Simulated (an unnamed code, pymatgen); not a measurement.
# Simulating diffraction from CaCo₂Sb₂

Wanted: positions, intensities and indices of the lines of CaCo2Sb2. A made-up structure: cell and coordinates come from a PBE relaxation of a made-up starting structure.

Library: pymatgen 2026.9.24; kinematic powder X-ray diffraction, neutral independent atoms without anomalous dispersion, Lorentz-polarisation factor of an unpolarised beam without monochromator. For the neutron runs: kinematic powder neutron diffraction, constant wavelength, bound coherent scattering lengths of natural elements, Lorentz factor 1/(sin² θ cos θ), nuclear scattering alone.

## Run 1: X-rays of λ = 0.4138 Å

Contents of sample.cif:

```cif
data_sample
_cell_length_a 4.30950
_cell_length_b 4.30950
_cell_length_c 10.96710
_cell_angle_alpha 90.0000
_cell_angle_beta 90.0000
_cell_angle_gamma 90.0000
_space_group_name_H-M_alt 'I4/mmm'
_space_group_IT_number 139
loop_
_space_group_symop_operation_xyz
  'x,y,z'
  '-x,-y,-z'
  '-y,x,z'
  'y,-x,-z'
  '-x,-y,z'
  'x,y,-z'
  'y,-x,z'
  '-y,x,-z'
  'x,-y,-z'
  '-x,y,z'
  '-y,-x,-z'
  'y,x,z'
  '-x,y,-z'
  'x,-y,z'
  'y,x,-z'
  '-y,-x,z'
  'x+1/2,y+1/2,z+1/2'
  '-x+1/2,-y+1/2,-z+1/2'
  '-y+1/2,x+1/2,z+1/2'
  'y+1/2,-x+1/2,-z+1/2'
  '-x+1/2,-y+1/2,z+1/2'
  'x+1/2,y+1/2,-z+1/2'
  'y+1/2,-x+1/2,z+1/2'
  '-y+1/2,x+1/2,-z+1/2'
  'x+1/2,-y+1/2,-z+1/2'
  '-x+1/2,y+1/2,z+1/2'
  '-y+1/2,-x+1/2,-z+1/2'
  'y+1/2,x+1/2,z+1/2'
  '-x+1/2,y+1/2,-z+1/2'
  'x+1/2,-y+1/2,z+1/2'
  'y+1/2,x+1/2,-z+1/2'
  '-y+1/2,-x+1/2,z+1/2'
loop_
_atom_site_label
_atom_site_type_symbol
_atom_site_fract_x
_atom_site_fract_y
_atom_site_fract_z
_atom_site_occupancy
  Sb1 Sb 0.500000 0.500000 0.13594 1
  Co1 Co 0.500000 0.000000 0.250000 1
  Ca1 Ca 0.000000 0.000000 0.000000 1
```

Contents of run.py:

```python
from pymatgen.analysis.diffraction.xrd import XRDCalculator
from pymatgen.io.cif import CifParser

s = CifParser("sample.cif", occupancy_tolerance=1.01).parse_structures(primitive=False)[0]
print(s.composition.formula, "|", len(s), "sites | density %.3f g/cm^3" % s.density)
calc = XRDCalculator(wavelength=0.4138)
pat = calc.get_pattern(s, two_theta_range=(0, 20))
print("two_theta,d_spacing,intensity,reflections")
for tt, d, i, hkls in zip(pat.x, pat.d_hkls, pat.y, pat.hkls):
    if i < 1:
        continue
    print(f"{tt:.3f},{d:.4f},{i:.2f}," + " ".join("(" + " ".join(map(str, h["hkl"])) + ")x%d" % h["multiplicity"] for h in hkls))
```

```console
$ python run.py
```

```text
Ca2 Co4 Sb4 | 10 sites | density 6.546 g/cm^3
two_theta,d_spacing,intensity,reflections
4.325,5.4836,27.60,(0 0 2)x2
5.914,4.0109,53.73,(1 0 1)x8
7.786,3.0473,26.44,(1 1 0)x4
8.512,2.7878,100.00,(1 0 3)x8
8.656,2.7418,1.70,(0 0 4)x2
8.910,2.6636,26.71,(1 1 2)x8
11.020,2.1547,70.22,(2 0 0)x4
11.652,2.0382,72.23,(1 1 4)x8
11.843,2.0055,9.22,(2 0 2)x8
12.151,1.9548,13.52,(1 0 5)x8
12.515,1.8982,16.71,(2 1 1)x16
13.941,1.7049,51.84,(2 1 3)x16
14.029,1.6942,2.23,(2 0 4)x8
15.170,1.5675,22.65,(1 1 6)x8
15.609,1.5236,25.41,(2 2 0)x4
16.155,1.4724,10.46,(1 0 7)x8
16.204,1.4680,3.59,(2 2 2)x8
16.432,1.4478,11.04,(2 1 5)x16
16.705,1.4243,3.70,(3 0 1)x8
17.361,1.3709,7.55,(0 0 8)x2
17.465,1.3628,6.00,(3 1 0)x8
17.805,1.3370,12.36,(3 0 3)x8
17.874,1.3318,1.24,(2 2 4)x8
18.001,1.3226,6.17,(3 1 2)x16
19.052,1.2502,2.85,(1 1 8)x8
19.522,1.2204,30.67,(3 1 4)x16
19.598,1.2157,11.70,(2 1 7)x16
19.828,1.2017,3.03,(3 0 5)x8
```

Time and hardware: 1.2 s on 4 threads of Arm Neoverse V2, on a shared host, peak memory 0.16 GiB.

28 lines are printed; the strongest is 103 at 8.51° (d = 2.788 Å).

## Run 2: neutrons of λ = 1.622 Å

Contents of POSCAR:

```
sample
1.0
    4.3095027700     0.0000000000     0.0000000000
    0.0000000000     4.3095027700     0.0000000000
    0.0000000000     0.0000000000    10.9670968700
Sb Co Ca
4 4 2
Direct
0.50000000 0.50000000 0.13594000
0.00000000 0.00000000 0.36406000
0.00000000 0.00000000 0.63594000
0.50000000 0.50000000 0.86406000
0.50000000 0.00000000 0.25000000
0.00000000 0.50000000 0.25000000
0.00000000 0.50000000 0.75000000
0.50000000 0.00000000 0.75000000
0.00000000 0.00000000 0.00000000
0.50000000 0.50000000 0.50000000
```

run.py:

```python
from pymatgen.analysis.diffraction.neutron import NDCalculator
from pymatgen.core import Structure

s = Structure.from_file("POSCAR")
print(s.composition.formula, "|", len(s), "sites | density %.3f g/cm^3" % s.density)
calc = NDCalculator(wavelength=1.622)
pat = calc.get_pattern(s, two_theta_range=(5, 100))
print("two_theta,d_spacing,intensity,reflections")
for tt, d, i, hkls in zip(pat.x, pat.d_hkls, pat.y, pat.hkls):
    if i < 0.1:
        continue
    print(f"{tt:.3f},{d:.4f},{i:.2f}," + " ".join("(" + " ".join(map(str, h["hkl"])) + ")x%d" % h["multiplicity"] for h in hkls))
```

```console
$ python run.py
```

```text
Ca2 Co4 Sb4 | 10 sites | density 6.546 g/cm^3
two_theta,d_spacing,intensity,reflections
17.010,5.4835,1.55,(0 0 2)x2
23.331,4.0110,7.05,(1 0 1)x8
30.869,3.0473,35.56,(1 1 0)x4
33.825,2.7878,100.00,(1 0 3)x8
34.410,2.7418,0.13,(0 0 4)x2
35.453,2.6636,31.00,(1 1 2)x8
44.219,2.1548,68.00,(2 0 0)x4
46.894,2.0382,34.31,(1 1 4)x8
47.706,2.0055,0.90,(2 0 2)x8
49.023,1.9548,23.54,(1 0 5)x8
50.586,1.8982,3.42,(2 1 1)x16
52.679,1.8278,1.02,(0 0 6)x2
56.810,1.7049,81.36,(2 1 3)x16
57.201,1.6942,0.22,(2 0 4)x8
62.315,1.5675,35.96,(1 1 6)x8
64.319,1.5236,37.21,(2 2 0)x4
66.842,1.4724,5.72,(1 0 7)x8
67.070,1.4680,0.53,(2 2 2)x8
68.134,1.4478,28.36,(2 1 5)x16
69.415,1.4243,1.06,(3 0 1)x8
71.158,1.3939,2.62,(2 0 6)x8
72.540,1.3709,13.42,(0 0 8)x2
73.040,1.3628,17.06,(3 1 0)x8
74.687,1.3370,27.68,(3 0 3)x8
75.027,1.3318,0.15,(2 2 4)x8
75.644,1.3226,18.43,(3 1 2)x16
80.887,1.2502,10.92,(1 1 8)x8
83.298,1.2204,30.20,(3 1 4)x16
83.688,1.2157,8.73,(2 1 7)x16
84.888,1.2017,10.97,(3 0 5)x8
86.085,1.1882,1.66,(3 2 1)x16
87.519,1.1726,0.97,(1 0 9)x8
[... 7 lines left out ...]
```

Time and hardware: 1.4 s on 4 threads of Arm Neoverse V2 (shared host), peak memory 0.16 GiB.

39 lines are printed; the strongest is 103 at 33.83° (d = 2.788 Å).

## Run 3: Cu Kα (mean) X-rays, λ = 1.54184 Å

Contents of run.py:

```python
from pymatgen.analysis.diffraction.xrd import XRDCalculator
from pymatgen.core import Structure

s = Structure.from_file("sample.cif")
print(s.composition.formula, "|", len(s), "sites | density %.3f g/cm^3" % s.density)
calc = XRDCalculator(wavelength="CuKa")
pat = calc.get_pattern(s, two_theta_range=(10, 70))
print("two_theta,d_spacing,intensity,reflections")
for tt, d, i, hkls in zip(pat.x, pat.d_hkls, pat.y, pat.hkls):
    if i < 0.5:
        continue
    print(f"{tt:.3f},{d:.4f},{i:.2f}," + " ".join("(" + " ".join(map(str, h["hkl"])) + ")x%d" % h["multiplicity"] for h in hkls))
```

```console
$ python run.py
```

```text
Ca2 Co4 Sb4 | 10 sites | density 6.546 g/cm^3
two_theta,d_spacing,intensity,reflections
16.164,5.4836,29.80,(0 0 2)x2
22.163,4.0109,56.67,(1 0 1)x8
29.309,3.0473,26.88,(1 1 0)x4
32.107,2.7878,100.00,(1 0 3)x8
32.661,2.7418,1.69,(0 0 4)x2
33.647,2.6636,26.45,(1 1 2)x8
41.927,2.1547,65.73,(2 0 0)x4
44.449,2.0382,66.38,(1 1 4)x8
45.214,2.0055,8.43,(2 0 2)x8
46.454,1.9548,12.25,(1 0 5)x8
47.925,1.8982,14.97,(2 1 1)x16
53.769,1.7049,44.49,(2 1 3)x16
54.135,1.6942,1.91,(2 0 4)x8
58.920,1.5675,18.76,(1 1 6)x8
60.792,1.5236,20.81,(2 2 0)x4
63.144,1.4724,8.45,(1 0 7)x8
63.356,1.4680,2.89,(2 2 2)x8
64.347,1.4478,8.86,(2 1 5)x16
65.537,1.4243,2.95,(3 0 1)x8
68.437,1.3709,5.95,(0 0 8)x2
68.901,1.3628,4.72,(3 1 0)x8
```

It took 1.2 s on 4 threads of Arm Neoverse V2 (shared host), peak memory 0.17 GiB.

21 lines are printed; the strongest is 103 at 32.11° (d = 2.788 Å).

**Reading.** The cell of run 1 is tetragonal, I4/mmm. All indices obey h+k+l=2n, so the lattice is body-centred (I). The space group sets no further condition on zones or rows. Absences alone leave I4, I-4, I4/m, I422, I4mm, I-4m2, I-42m and I4/mmm; intensities must choose among them.

[Logs are printed without paths, hosts, clocks, repeated set-up lines and the standing remarks that a program may print on its own settings, such as how far it seeks lower states.]

[A formula made up here can match a known compound.]
